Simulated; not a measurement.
# 2H-MoSSe bilayer (2H stacking) in a perpendicular field, part 2 of 4

Aim: how the 2H-MoSSe bilayer (2H stacking) screens a field along its normal, and what the field does to its bands. A positive field points along +c.

Plane-wave DFT, PBE-D3(BJ), built-in PAW (set soft_1); PAW set soft_1 (the session's first sound run).

So far. Step 2 (Relaxation): The lattice constant a goes from 3.250 to 3.214 Å.

**3. Atoms held, field 0**

A sawtooth potential applies the field, turning back in the middle of the vacuum. With the dipole correction the typed value is the field outside the slab. The induced dipole is small, so the SCF threshold is tight.

The cell differs from the one that the last finished run ended in (c 50.636 → 27.458 Å).

input.yaml

```yaml
crystal:
  lattice:
    - [3.2141734825, 0.0, 0.0]
    - [-1.6070867413, 2.783555888, 0.0]
    - [0.0, 0.0, 27.4576133397]
  atoms:
    - { symbol: Se, position: [0.3333333333, 0.6666666667, 0.3277779423] }
    - { symbol: Mo, position: [0.0, 0.0, 0.3900356827] }
    - { symbol: S, position: [0.3333333333, 0.6666666667, 0.445861572] }
    - { symbol: Se, position: [0.0, 0.0, 0.5541143924] }
    - { symbol: Mo, position: [0.3333333333, 0.6666666667, 0.6163523216] }
    - { symbol: S, position: [0.0, 0.0, 0.6722220577] }
kpoints:
  mp_grid: { grid: [18, 18, 1] }
  band_path:
    path: [[0, 0, 0], [0.5, 0, 0], [0.33333333, 0.33333333, 0], [0, 0, 0]]
    npoints: 16
hamiltonian:
  xc: pbe
  dispersion: d3bj
  pseudopotentials: { kind: paw, paw: { folder: soft_1 } }
scf:
  occupations: { method: fermi_dirac, width: 0.05 }
  convergence: { dr2_threshold: 1.0e-10 }
efield:
  axis: 3
  dipole_correction: true
  ramp_position: 0.97
  ramp_width: 0.06
  amplitude: 0
output:
  dos: { projected: true, e_range: [-6, 5] }
  bader: true
  write_potential: true
  write_density: true
  volumetric_format: npy
  elf: true
```

The run is started by

```
$ dft run input.yaml --threads 4 --pin off --max-ram 6144MiB --backend cpu --events-out ev --progress --plain --runs-dir out
```

Numbers of over 12 decimals in the logs are rounded to 6 here.

Log:

```text
[...]
Crystal: 6 atoms, lattice volume = 245.659 Å³
Basis set: ecut = 420 eV, 4867 PW (Γ)
Bands: 44, of which v1, the nominal top of the filled ones, is band 36 counted from 1 (35 counted from 0)
Symmetry: 6 space group operations
[...]
k-points: 37 of 324 (time reversal used)
[...]
SCF iter   1: F=—  HF=-22663.801915 eV  |F-HF|=—  |Δ(HF+E_count)|=         —  Δρ=5.36e-2  dr2=1.09e1  ethr=3.10e-3  p=0.000 e·Å  D=3.61e-6 V/Å  ΔV_dip=-0.00 eV  dr2_dipole=1.66e-1  V_vac-E_F(+/−)=5.14/5.14 eV  ⟨swp⟩=12.8  Hψ=8450  notcnv=0
efield: sawtooth ramp at fractional position 0.9700 (set: `efield.ramp_position`, or a place that a band, a saddle search or an elastic batch's reference lends), width 0.0600; the density the first Hamiltonian is built on has a dipole p = 0.000 e·Å; the dipole correction subtracts the counter field D = 3.61e-6 V/Å, which shifts the + side's vacuum level by -0.00 eV against the − side's; the planar-averaged density in the ramp window peaks in size at 1.0e-5 e/Å³
[...]
SCF iter   2: F=—  HF=-22662.094701 eV  |F-HF|=—  |Δ(HF+E_count)|=    1.71e0  Δρ=2.63e-2  dr2=5.44e0  ethr=3.10e-3  p=-0.093 e·Å  D=-6.85e-2 V/Å  ΔV_dip=1.88 eV  dr2_dipole=2.62e-2  V_vac-E_F(+/−)=7.12/5.24 eV  ⟨swp⟩=4.0  Hψ=4047  notcnv=0  defer=58
[...]
SCF iter  17: F=-22661.357354 eV  HF=-22661.357354 eV  |F-HF|=4.00e-11  |Δ(HF+E_count)|=  8.00e-11  Δρ=2.07e-7  dr2=5.70e-11  ethr=1.00e-12  p=-0.069 e·Å  D=-5.11e-2 V/Å  ΔV_dip=1.40 eV  dr2_dipole=2.65e-14  V_vac-E_F(+/−)=5.45/4.05 eV  ⟨swp⟩=11.0  Hψ=5320  notcnv=0
SCF 1 converged in 17 iterations: F = -22661.357354 eV  dr2 = 5.70e-11
[...]
NSCF: frozen V_eff on 49 k-points
efield: sawtooth ramp at fractional position 0.9700 (kept from the solve that this one continues, or follows in the run), width 0.0600; the density the first Hamiltonian is built on has a dipole p = -0.069 e·Å; the dipole correction subtracts the counter field D = -5.11e-2 V/Å, which shifts the + side's vacuum level by +1.40 eV against the − side's; the planar-averaged density in the ramp window peaks in size at 1.0e-5 e/Å³
WARN: The output density's exchange-correlation potential varies sharply where the density is thin. Do not read a vacuum level from v_tot or v_xc, or from such a field of the output density. On a cell that repeats whose density bears no net charge and no dipole along the vacuum's axis use v_es (v_loc + v_h of the components); under efield.dipole_correction with no amplitude use v_es + v_field, which holds any externa [...]
SCF converged after 17 iterations
Free energy (F): -22661.357354 eV
[...]
Internal energy: -22661.357345 eV  (E = F + TS)
E sigma→0 (E₀):  -22661.357350 eV
Entropy (-TS):   -0.000009 eV (-0.002 meV/atom)
Fermi energy:    2.965877 eV
Dipole field:    D = -0.051139 V/Å  (p = -0.069425 e·Å, saw-weighted, corrected)
Work function:   Φ+ = 5.4504 eV   Φ− = 4.0463 eV
Levels:          The Fermi level and band energies are counted from a zero that moves with the ramp; work functions are not
[...]
--- Band table (eV; the first three rows and the last of 37) ---
  k-point 0: bands = [... 32 lower, 1.2732, 1.2732, 1.9509, 2.5745, 4.6356, 4.6356, 4.9934, 4.9934, ... 4 higher]
  k-point 1: bands = [... 32 lower, 1.2076, 1.2623, 1.9762, 2.5205, 4.5687, 4.6844, 4.8005, 4.9543, ... 4 higher]
  k-point 2: bands = [... 32 lower, 1.0463, 1.2346, 1.9548, 2.3572, 4.3172, 4.5186, 4.6619, 4.9973, ... 4 higher]
  k-point 36: bands = [... 32 lower, -0.2124, 0.2792, 1.7617, 2.4035, 3.4525, 4.0962, 4.4446, 5.1445, ... 4 higher]
--- Bader charges: 6 sites ---
  site symbol  charge [e]  shift [e]
     0     Se     -0.4712     0.0009
     1     Mo      1.0976     0.0024
     2      S     -0.6383     0.0015
     3     Se     -0.4574     0.0009
     4     Mo      1.0979     0.0024
     5      S     -0.6285     0.0015
  estimated error of the sums over rays = 5.1e-4 e
```

Elapsed: 33 s, on 4 threads of Arm Neoverse V2, shared host; peak memory 0.8 GiB; 2.1 min of CPU time.

The column dr2 measures how far the density is from self-consistency, as an energy; F and HF (Harris–Foulkes) agree once it is small.

Numbers from this step:

```
dipole along the normal            : -0.06943 e·Å
gap along the path                 : 0.8714 eV
smallest direct gap along the path : 1.049 eV
step between the vacuum levels     : 1.404 eV
ionisation energy, upper face      : 5.842 eV
electron affinity, upper face      : 4.970 eV
ionisation energy, lower face      : 4.438 eV
gap, the smaller of path and mesh  : 0.8714 eV
```

Running mean over a fixed 2.7 Å (it still follows the layers) of the planar mean; the ramp of the sawtooth is left out. Electron's electrostatic potential energy less the Fermi level against z:

z (Å), electron's electrostatic potential energy less the Fermi level (eV) and a bar from the least value:
```
        4        4.0 ############################
        5        4.0 ############################
        6        4.0 ###########################
        7        3.0 ##########################
        8       -0.2 ####################
        9       -4.6 ############
       10      -10.1 ##
       11      -11.4 
       12       -8.3 ######
       13       -2.3 ################
       14       -0.3 ####################
       15       -2.7 ###############
       16       -8.9 ####
       17      -10.6 ##
       18       -9.1 ####
       19       -2.1 #################
       20        2.9 #########################
       21        5.3 ##############################
       22        5.4 ##############################
       23        5.5 ##############################
       24        5.5 ##############################
```

The density of states has structure finer than the step of the table below, so its rows give means over 0.25 eV, whole bins alone (the curve runs from -6 to 2.3 eV). Peaks (eV: height): -4.180: 11.1, -3.520: 12.3, -2.500: 14.2, -1.700: 13.9, 1.640: 11.7, 1.940: 14.4, 1.990: 11.7.

The density of states by energy, zero at the Fermi level of the run, which the smearing sets inside the gap; means over each step:

energy (eV), density of states (states/eV a cell) and a bar:
```
    -5.75        3.5 #############
    -5.50        6.0 ######################
    -5.25        2.9 ###########
    -5.00        5.8 #####################
    -4.75        2.7 ##########
    -4.50        6.3 #######################
    -4.25        6.4 #######################
    -4.00        4.6 #################
    -3.75        4.8 ##################
    -3.50        6.3 #######################
    -3.25        3.7 ##############
    -3.00        5.2 ###################
    -2.75        5.4 ####################
    -2.50        5.8 #####################
    -2.25        6.0 ######################
    -2.00        4.5 ################
    -1.75        6.9 #########################
    -1.50        3.1 ###########
    -1.25        3.6 #############
    -1.00        3.3 ############
    -0.75        1.7 ######
    -0.50        0.5 ##
    -0.25        0.0 
     0.00        0.0 
     0.25        0.0 
     0.50        1.3 #####
     0.75        4.0 ###############
     1.00        3.1 ###########
     1.25        7.4 ###########################
     1.50        6.3 #######################
     1.75        6.5 ########################
     2.00        8.2 ##############################
```

Projected DOS per atom over height of the atomic layer and energy from the Fermi level. Layers: Se Mo S Se Mo S from below.

Values in states/eV, 22 rows by 6 columns, each cell a mean:
```
0.40 0.88 0.44 0.64 2.25 0.90
0.50 1.39 0.72 0.69 2.65 0.61
0.74 2.65 0.76 0.51 1.90 0.28
0.64 2.39 0.39 0.12 0.31 0.05
0.68 1.87 0.33 0.05 0.13 0.02
0.00 0.00 0.00 0.00 0.00 0.00
0.00 0.00 0.00 0.00 0.00 0.00
0.00 0.03 0.03 0.06 0.30 0.07
0.01 0.10 0.08 0.33 1.48 0.54
0.08 0.53 0.18 0.54 1.50 0.74
0.41 1.71 0.57 0.87 0.72 0.47
0.46 1.01 0.48 1.15 0.98 0.85
1.22 0.92 0.63 1.29 0.76 1.03
1.26 1.10 0.89 0.51 0.83 0.70
1.00 0.57 0.86 0.45 0.80 0.63
0.54 0.90 0.79 0.94 1.33 1.35
0.50 0.87 0.73 0.59 0.67 0.78
0.84 1.09 1.07 1.00 1.16 1.41
0.80 0.75 0.80 0.51 0.40 0.44
1.07 1.06 1.22 0.35 0.34 0.44
0.52 0.46 0.52 0.94 1.19 1.31
0.45 0.35 0.43 0.97 0.79 0.52
```
Columns: height of the atomic layer (Å) from 9 to 18.5 (not evenly spaced); rows upwards: energy from the Fermi level (eV) from -5.96 to 2.32.

Electronic bands along the path, in eV, zero at the Fermi level of the run, which the smearing sets inside the gap:

| point | band 33 | band 34 | band 35 | band 36 | band 37 | band 38 | band 39 | band 40 |
| --- | --- | --- | --- | --- | --- | --- | --- | --- |
| Γ | -1.69 | -1.69 | -1.01 | -0.39 | 1.67 | 1.67 | 2.03 | 2.03 |
| halfway | -2.07 | -1.93 | -1.77 | -1.24 | 0.73 | 1.18 | 1.38 | 1.84 |
| M | -1.89 | -1.86 | -1.23 | -1.20 | 1.00 | 1.38 | 1.64 | 2.07 |
| halfway | -2.81 | -2.47 | -1.44 | -0.79 | 0.87 | 1.49 | 1.70 | 1.99 |
| K | -3.18 | -2.69 | -1.20 | -0.56 | 0.49 | 1.13 | 1.48 | 2.18 |
| halfway | -2.31 | -1.80 | -1.73 | -1.15 | 0.48 | 1.08 | 1.18 | 1.67 |
| Γ | -1.69 | -1.69 | -1.01 | -0.39 | 1.67 | 1.67 | 2.03 | 2.03 |

Valence density in the ca plane at fractional y = 0.667, with atoms of Se and S and Mo within 0.2 Å of it. It is the smooth field of the valence electrons, not physical close to the nuclei.

Values in e/Å³, 5 rows by 16 columns, each cell a mean:
```
 0  0  0  0  0  0  0  1  0  0  0  0  0  0  0  0
 0  0  0  0  0  0  0  0  0  0  0  0  0  1  0  0
 0  0  0  0  0  8  2  0  1  1  0  0  0  4  2  0
 0  0  0  0  0 17  3  0  1  1  0  0  1  5  2  0
 0  0  0  0  0  1  1  0  1  1  0  0  0  1  1  0
```
Columns run along c (16.0 Å, from fractional 0.13 to 0.71 of the cell), rows up along a (3.2 Å). Atoms in or near the plane, at fractional coordinates: Se at (0.33, 0.33), S at (0.45, 0.33), Mo at (0.62, 0.33).

ELF in the ca plane at fractional y = 0.667, with atoms of Se and S and Mo within 0.2 Å of it. It is the smooth field of the valence electrons, not physical close to the nuclei.

Ten even steps from '0' (0.00) to '9' (0.91), each cell a mean:
```
00000000000012234212321233100267777532257888
00000000000001233212321222100368777532357888
00000000001356777632223677630146776322235776
00000000014789877763137878982013443357633442
00000000136899733663247514995000122576763210
00000000136899722663247403995000122575663210
00000000024799866763237867983012343367742332
00000000001367777642224788741135665323325665
```
Columns run along c (16.0 Å, from fractional 0.13 to 0.71 of the cell), rows up along a (3.2 Å). Atoms in or near the plane, at fractional coordinates: Se at (0.33, 0.33), S at (0.45, 0.33), Mo at (0.62, 0.33).

Electrostatic potential energy in the ca plane at fractional y = 0.667, with atoms of Se and S and Mo within 0.2 Å of it. With pseudopotentials it is smooth inside the atoms' cores, unlike the true potential.

Ten even steps from '0' (-43 eV) to '9' (8 eV), each cell a mean:
```
99999999999999999999988755789999999876788888
99999999999999999999998755789999999876788888
99999999999999999987788777888889999988887667
99999999999999999865557888863258999999873102
99999999999999999758965898720116999999850000
99999999999999999769975898721116999999850000
99999999999999999866657888852148999999872001
99999999999999999987678877887789999988887556
```
Columns run along c (16.0 Å, from fractional 0.07 to 0.65 of the cell; values clipped at the 3rd and 97th percentile), rows up along a (3.2 Å). Atoms in or near the plane, at fractional coordinates: Se at (0.33, 0.33), S at (0.45, 0.33), Mo at (0.62, 0.33).

The gap is 0.87 eV, with the valence edge 5.84 eV and the conduction edge 4.97 eV under the upper vacuum level.

**4. Single point, field 0.03 V/Å**

Edit input.yaml of step 3 so:

```diff
@@ -29,6 +29,4 @@
   ramp_width: 0.06
-  amplitude: 0
+  amplitude: 0.03
 output:
-  dos: { projected: true, e_range: [-6, 5] }
-  bader: true
   write_potential: true
@@ -36,2 +34 @@
   volumetric_format: npy
-  elf: true
```

Log:

```text
[...]
Crystal: 6 atoms, lattice volume = 245.659 Å³
Basis set: ecut = 420 eV, 4867 PW (Γ)
Bands: 44, of which v1, the nominal top of the filled ones, is band 36 counted from 1 (35 counted from 0)
Symmetry: 6 space group operations
[...]
k-points: 37 of 324 (time reversal used)
[...]
k-point 0: bands = [... 32 lower, 1.2832, 1.2832, 1.9514, 2.5797, 4.6236, 4.6236, 4.9792, 4.9792, ... 4 higher]
  k-point 1: bands = [... 32 lower, 1.2175, 1.2691, 1.9774, 2.5263, 4.5564, 4.6728, 4.7862, 4.9398, ... 4 higher]
  k-point 2: bands = [... 32 lower, 1.0561, 1.2368, 1.9550, 2.3655, 4.3019, 4.5075, 4.6499, 4.9834, ... 4 higher]
  k-point 36: bands = [... 32 lower, -0.2153, 0.2893, 1.7486, 2.4133, 3.4394, 4.1062, 4.4345, 5.1311, ... 4 higher]
[key lines of the parts left out:]
SCF converged after 17 iterations
Free energy (F): -22661.355512 eV
Fermi energy:    2.962737 eV
Dipole field:    D = -0.039331 V/Å  (p = -0.053396 e·Å, saw-weighted, corrected)
```

The job ended after 23 s (4 threads; peak memory 0.77 GiB; 88 s of CPU time).

The dipole is -0.0534 e·Å, 0.0160 e·Å from its value without field, and the gap 0.854 eV.

**5. Single point, field -0.03 V/Å**

Edit input.yaml of step 4 so:

```diff
@@ -29,3 +29,3 @@
   ramp_width: 0.06
-  amplitude: 0.03
+  amplitude: -0.03
 output:
```

Log:

```text
[...]
Crystal: 6 atoms, lattice volume = 245.659 Å³
Basis set: ecut = 420 eV, 4867 PW (Γ)
Bands: 44, of which v1, the nominal top of the filled ones, is band 36 counted from 1 (35 counted from 0)
Symmetry: 6 space group operations
[...]
k-points: 37 of 324 (time reversal used)
[...]
k-point 0: bands = [... 32 lower, 1.2631, 1.2631, 1.9501, 2.5695, 4.6475, 4.6475, 5.0076, 5.0076, ... 4 higher]
  k-point 1: bands = [... 32 lower, 1.1975, 1.2553, 1.9746, 2.5150, 4.5810, 4.6960, 4.8148, 4.9688, ... 4 higher]
  k-point 2: bands = [... 32 lower, 1.0364, 1.2323, 1.9544, 2.3491, 4.3324, 4.5295, 4.6739, 5.0112, ... 4 higher]
  k-point 36: bands = [... 32 lower, -0.2091, 0.2690, 1.7748, 2.3936, 3.4656, 4.0860, 4.4545, 5.1578, ... 4 higher]
[key lines of the parts left out:]
SCF converged after 16 iterations
Free energy (F): -22661.359678 eV
Fermi energy:    2.969051 eV
Dipole field:    D = -0.062947 V/Å  (p = -0.085456 e·Å, saw-weighted, corrected)
```

It took 22 s on 4 threads; peak memory 0.77 GiB; 85 s of CPU time.

The dipole is -0.0855 e·Å, -0.0160 e·Å from its value without field, and the gap 0.888 eV.

**6. Atoms held, field 0.15 V/Å**

Edit input.yaml of step 5 so:

```diff
@@ -27,5 +27,5 @@
   dipole_correction: true
-  ramp_position: 0.97
-  ramp_width: 0.06
-  amplitude: -0.03
+  ramp_position: 0.9545
+  ramp_width: 0.0856
+  amplitude: 0.15
 output:
```

Log:

```text
[...]
Crystal: 6 atoms, lattice volume = 245.659 Å³
Basis set: ecut = 420 eV, 4867 PW (Γ)
Bands: 44, of which v1, the nominal top of the filled ones, is band 36 counted from 1 (35 counted from 0)
Symmetry: 6 space group operations
[...]
k-points: 37 of 324 (time reversal used)
[...]
k-point 0: bands = [... 32 lower, 1.3328, 1.3328, 1.9618, 2.6133, 4.5859, 4.5859, 4.9327, 4.9327, ... 4 higher]
  k-point 1: bands = [... 32 lower, 1.2669, 1.3058, 1.9910, 2.5619, 4.5173, 4.6363, 4.7390, 4.8922, ... 4 higher]
  k-point 2: bands = [... 32 lower, 1.1048, 1.2548, 1.9649, 2.4109, 4.2506, 4.4734, 4.6117, 4.9381, ... 4 higher]
  k-point 36: bands = [... 32 lower, -0.2112, 0.3398, 1.7064, 2.4621, 3.3973, 4.1560, 4.4029, 5.0878, ... 4 higher]
[key lines of the parts left out:]
SCF converged after 17 iterations
Free energy (F): -22661.352954 eV
Fermi energy:    2.961052 eV
Dipole field:    D = 0.007945 V/Å  (p = 0.010786 e·Å, saw-weighted, corrected)
```

Wall time 23 s (4 threads); peak memory 0.77 GiB; 87 s of CPU time.

The dipole is 0.0108 e·Å, 0.0802 e·Å from its value without field, and the gap 0.781 eV.

**7. Atoms held, field 0.25 V/Å**

Edit input.yaml of step 6 so:

```diff
@@ -29,3 +29,3 @@
   ramp_width: 0.0856
-  amplitude: 0.15
+  amplitude: 0.25
 output:
```

Log:

```text
[...]
Crystal: 6 atoms, lattice volume = 245.659 Å³
Basis set: ecut = 420 eV, 4867 PW (Γ)
Bands: 44, of which v1, the nominal top of the filled ones, is band 36 counted from 1 (35 counted from 0)
Symmetry: 6 space group operations
[...]
k-points: 37 of 324 (time reversal used)
[...]
k-point 0: bands = [... 32 lower, 1.3686, 1.3686, 1.9637, 2.6390, 4.5498, 4.5498, 4.8894, 4.8894, ... 4 higher]
  k-point 1: bands = [... 32 lower, 1.3025, 1.3305, 1.9959, 2.5895, 4.4797, 4.6013, 4.6950, 4.8479, ... 4 higher]
  k-point 2: bands = [... 32 lower, 1.1398, 1.2636, 1.9679, 2.4460, 4.2027, 4.4402, 4.5751, 4.8959, ... 4 higher]
  k-point 36: bands = [... 32 lower, -0.2064, 0.3769, 1.6667, 2.4972, 3.3577, 4.1917, 4.3706, 5.0471, ... 4 higher]
[key lines of the parts left out:]
SCF converged after 16 iterations
Free energy (F): -22661.356711 eV
Fermi energy:    2.955637 eV
Dipole field:    D = 0.047399 V/Å  (p = 0.064349 e·Å, saw-weighted, corrected)
```

Run time: 22 s. Hardware: 4 threads; peak memory 0.72 GiB; 85 s of CPU time.

The dipole is 0.0643 e·Å, 0.134 e·Å from its value without field, and the gap 0.716 eV.

**8. Single point, field -0.25 V/Å**

Edit input.yaml of step 7 so:

```diff
@@ -29,4 +29,6 @@
   ramp_width: 0.0856
-  amplitude: 0.25
+  amplitude: -0.25
 output:
+  dos: { projected: true, e_range: [-6, 5] }
+  bader: true
   write_potential: true
@@ -34 +36,2 @@
   volumetric_format: npy
+  elf: true
```

Log:

```text
[...]
Crystal: 6 atoms, lattice volume = 245.659 Å³
Basis set: ecut = 420 eV, 4867 PW (Γ)
Bands: 44, of which v1, the nominal top of the filled ones, is band 36 counted from 1 (35 counted from 0)
Symmetry: 6 space group operations
[...]
k-points: 37 of 324 (time reversal used)
[...]
k-point 36: bands = [... 32 lower, -0.1787, 0.1858, 1.8613, 2.3116, 3.5527, 4.0013, 4.5127, 5.2387, ... 4 higher]
--- Bader charges: 6 sites ---
  site symbol  charge [e]  shift [e]
     0     Se     -0.4591     0.0009
     1     Mo      1.0972     0.0024
     2      S     -0.6442     0.0015
     3     Se     -0.4511     0.0009
     4     Mo      1.0972     0.0024
     5      S     -0.6400     0.0015
  estimated error of the sums over rays = 5.2e-4 e
[key lines of the parts left out:]
SCF converged after 17 iterations
Free energy (F): -22661.391401 eV
Fermi energy:    2.986013 eV
Dipole field:    D = -0.149466 V/Å  (p = -0.202914 e·Å, saw-weighted, corrected)
```

Run time: 32 s. Hardware: 4 threads; peak memory 0.78 GiB; 2.1 min of CPU time.

The dipole is -0.203 e·Å, -0.133 e·Å from its value without field, and the gap 0.995 eV.

(Part 2 of 4 ends here.)

[Logs are printed without paths, hosts, clocks, repeated set-up lines and the standing remarks that a program may print on its own settings, such as how far it seeks lower states.]

[Hosts, paths, dates, database ids (printed as entryN), source tags and the programs' standing remarks are cut or masked in the printed files.]

[Maps of the electrostatic potential energy from the program leave out the sawtooth potential of an applied field or a dipole correction, so their vacuum need not be flat; planar profiles and work functions include it.]

[The density of states shown here was stored with 400 of the rows of the run's finer table, so its peaks can read low, often by over a quarter, or be missed, and its means over a window can be off by a tenth or more.]
